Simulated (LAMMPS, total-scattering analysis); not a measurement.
# Cooling-rate dependence of energy and density in a simulated sodium–strontium–chromium phosphate glass

A glass made by molecular dynamics is quenched many orders of magnitude faster than one poured in a laboratory. Slower cooling costs computer time in proportion to $1/q$, so it is worth knowing what it buys. Here two fast quenches of the glass 67 P₂O₅ – 23 Na₂O – 3 Cr₂O₃ – 7 SrO (mol %) are used to predict the energy and density of a third, slower one, and to see how far the same law can be carried towards laboratory rates.

## From relaxation time to a logarithmic law

Let the structural relaxation time of the liquid be activated, with a constant barrier $E$:

$$\tau(T)=\tau_0\,e^{E/k_BT}.$$

Near temperature $T$ it grows by a factor e when the liquid cools by $k_BT^2/E$. At cooling rate $q$ this takes a time $k_BT^2/(Eq)$. The structure freezes at the temperature $T_f$ where the two times match:

$$\tau_0\,e^{E/k_BT_f}=\frac{k_BT_f^2}{Eq}.$$

Taking logarithms, and neglecting the slow variation of $\ln T_f^2$, makes $1/T_f$ linear in $\ln q$ with slope $-k_B/E$. Expanding about the value $T_{f1}$ of the fastest sample gives

$$T_f\approx T_{f1}-\frac{k_BT_{f1}^2}{E}\ln\frac{q_1}{q}.$$

The glass is then assumed to keep the configurational energy and volume of the liquid at $T_f$. With a constant configurational heat capacity $c$ per atom, the energy at 300 K is

$$U(q)=U_1-s_U\log_{10}\frac{q_1}{q},\qquad s_U=\ln 10\;\frac{c\,k_BT_{f1}^2}{E}.$$

For small changes the density follows the same form, $\rho(q)=\rho_1+s_\rho\log_{10}(q_1/q)$. Since $c$ is positive, slower cooling must lower the energy. The sign of $s_\rho$ depends on how the liquid's structure expands with temperature, and in open tetrahedral networks it can be either.

| quantity | symbol | value | unit | origin |
| --- | --- | --- | --- | --- |
| cooling rate of sample 1 | $q_1$ | 1000 | K/ps | set in the run |
| mean potential energy an atom of sample 1 at 300 K | $U_1$ | −19.8626 | eV | computed [1] |
| density of sample 1 | $\rho_1$ | 2.549 | g/cm³ | computed [1] |
| cooling rate of sample 2 | $q_2$ | 100 | K/ps | set in the run |
| mean potential energy an atom of sample 2 at 300 K | $U_2$ | −19.8798 | eV | computed [1] |
| density of sample 2 | $\rho_2$ | 2.567 | g/cm³ | computed [1] |
| slowest cooling rate of the series | $q_3$ | 25 | K/ps | set in the run |
| rate of a fast laboratory quench | $q_{lab}$ | 1000 | K/s | chosen condition |

[1] Computed: LAMMPS, classical molecular dynamics, Morse and Coulomb pair potential with partial charges (Pedone and co-workers, 2006).

The energies are those of a model with partial charges, so only their differences are used.

## The slopes

Samples 1 and 2 are separated by

$$n=\log_{10}\frac{1000}{100}=1.00\ \text{decade}.$$

The energy gained per decade of slower cooling, with 1 eV = 1000 meV, is

$$s_U=\frac{1000\,(U_1-U_2)}{n}=\frac{1000\times(-19.8626+19.8798)}{1.00}=17.2\ \text{meV/atom},$$

and the density changes by

$$s_\rho=\frac{\rho_2-\rho_1}{n}=\frac{2.567-2.549}{1.00}=0.018\ \text{g/cm}^3,$$

or about 0.7 % per decade.

## The slowest quench

At $q_3=25$ K/ps the law puts the energy below that of sample 1 by

$$\Delta U_3=s_U\log_{10}\frac{q_1}{q_3}=17.2\times\log_{10}\frac{1000}{25}=27.6\ \text{meV/atom},$$

and the density at

$$\rho_3=\rho_1+s_\rho\log_{10}\frac{q_1}{q_3}=2.549+0.018\times\log_{10}\frac{1000}{25}=2.578\ \text{g/cm}^3.$$

## Towards the laboratory

A fast laboratory quench at 1000 K/s is slower than the slowest sample by

$$n_{lab}=\log_{10}\frac{25\times10^{12}}{1000}=10.4\ \text{decades}.$$

If the linear law held that far, the further gain would be

$$\Delta U_{lab}=s_U\,n_{lab}=17.2\times10.4=180\ \text{meV/atom}.$$

It cannot hold that far. If $c$ is roughly $k_B$ per atom, a plausible size for an oxide melt, then 17.2 meV corresponds to a fall in $T_f$ of roughly 200 K per decade. Ten more decades would take off some 2000 K, about as much as the whole freezing temperature of such fast quenches. Real phosphate glasses freeze at several hundred kelvin, which leaves room for a fall of perhaps 1000 K, worth roughly 90 meV/atom. Unless $c$ grows strongly on cooling, the linear figure is therefore too large by about a factor of two. The density slope carried over ten decades would add nearly 0.2 g/cm³, and that figure deserves still less trust.

| step | symbol | value | unit |
| --- | --- | --- | --- |
| decades between samples 1 and 2 | $n$ | 1.00 | – |
| energy gained a decade of slower cooling | $s_U$ | 17.2 | meV/atom |
| change of density a decade of slower cooling | $s_\rho$ | 0.018 | g/cm³ |
| predicted energy of the slowest sample under sample 1 | $\Delta U_3$ | 27.6 | meV/atom |
| predicted density of the slowest sample | $\rho_3$ | 2.578 | g/cm³ |
| decades from the slowest sample to the laboratory rate | $n_{lab}$ | 10.4 | – |
| further gain if the law held that far | $\Delta U_{lab}$ | 180 | meV/atom |

## How wrong the prediction may be

**Scatter between samples.** Each rate is represented by one sample. In terms of the energies, the prediction for sample 3 is $U_1-1.6\,(U_1-U_2)$, so the errors of samples 1 and 2 enter with weights of about 0.6 and 1.6. Adding the scatter of sample 3 itself, the expected miss is about twice the scatter $\sigma$ of a single sample.

For the energy, $\sigma$ can be estimated. Boltzmann statistics give an energy variance of $k_BT^2\,dU/dT$ for a whole system, hence $\sigma=T_f\sqrt{k_Bc/N}$ per atom for $N$ atoms. With $c\approx k_B$, $T_f$ near 2000 K and an assumed cell of some 3000 atoms, this is about 3 meV, and the expected miss about 6 meV. For the density, a scatter of up to 0.01 g/cm³ would be no surprise, which makes the miss about 0.02 g/cm³. The density slope is thus barely resolved, while the energy slope is clear.

**Curvature.** The local slope varies as $T_f^2$ and so flattens on slower cooling. Over the short step from sample 2 to sample 3 this lowers the gain by less than 2 meV. An opposite error is possible: at 1000 K/ps the whole quench lasts only a few picoseconds, and sample 1 may have kept the structure of the starting melt. The measured slope would then be too small. In so short a run the volume may also lag behind the temperature, with an effect on $\rho_1$ of unknown sign. As these effects do not point one way, no correction is applied.

## Committed values

- Energy of the slowest sample under sample 1: **27.6 ± 8 meV/atom**.
- Density of the slowest sample: **2.578 ± 0.02 g/cm³**.

## The energy holds, the density fails

| quantity | by hand | reference | unit | hand value less reference |
| --- | --- | --- | --- | --- |
| energy of the slowest sample under sample 1 | 27.6 | 22.3 (a) | meV/atom | +5.30 |
| density of the slowest sample | 2.578 | 2.496 (a) | g/cm³ | +0.082 (+3.3 %) |

(a) Full calculation, as in [1].

The reference is a run with the same potential at the slowest rate. The energy miss of 5.3 meV/atom lies inside the bar of 8, but that bar was too narrow. It assumed some 3000 atoms, while the cells hold some hundreds. For 500 atoms the same formula gives a scatter near 8 meV and an expected miss of about 15. The hit is therefore partly luck, and calling the energy slope "clear" claimed too much. Flattening of the law explains less than 2 meV of the miss, and scatter easily covers the rest.

The density prediction failed: the miss is four times the bar, and the direction is wrong. The slowest sample is less dense than both others, where the law made it the densest. The main fault was to extrapolate a difference of 0.018 g/cm³ between single samples. Their scatter is about one per cent, or 0.025 g/cm³, not the 0.01 assumed. That makes the expected miss about 0.05, so 0.082 is large but not extraordinary.

A volume lag in sample 1 can't be the whole cause, as $\rho_1$ would have to be wrong by about 0.14 g/cm³. An error of 0.05 in $\rho_2$, twice the scatter, would be enough. The liquid may also truly become less dense as it orders into larger rings, but density rises from sample 1 to sample 2 and then falls, so three samples can't establish such a trend.

## What remains for this glass

Slower cooling lowers the energy, by roughly 14 meV/atom per decade over the whole series. For a laboratory quench, 180 meV/atom remains an upper estimate: relaxation slows faster than a simple activated law near the transition, and the glass can't pass below the crystal. The rough 90 meV/atom is the more sensible figure. The density change of nearly 0.2 g/cm³ is withdrawn, since not even its sign is known. Several independent, larger samples at each rate would settle it. As all the runs share one fitted classical potential, none of this tests how well it describes the real glass.

The slowest sample is both the lowest in energy and the least dense, so among these three samples lower energy does not go hand in hand with closer packing. The full calculation shows the phosphate network becoming more uniform from sample to sample as cooling slows: phosphorus atoms with no bridging oxygen or with four become rarer, and those with two or three together become more common.

Wall times in the study that this comes from, which may hold more runs than are used here (LAMMPS, Na20Sr3Cr3P59O165, 500 atoms), all on 1 thread of Arm Neoverse V2, shared host:

| run | wall time |
| --- | --- |
| dynamics of 13561 steps in all | 30 s |
| dynamics of 30111 steps in all | 68 s |
| dynamics of 58612 steps in all | 2.3 min |
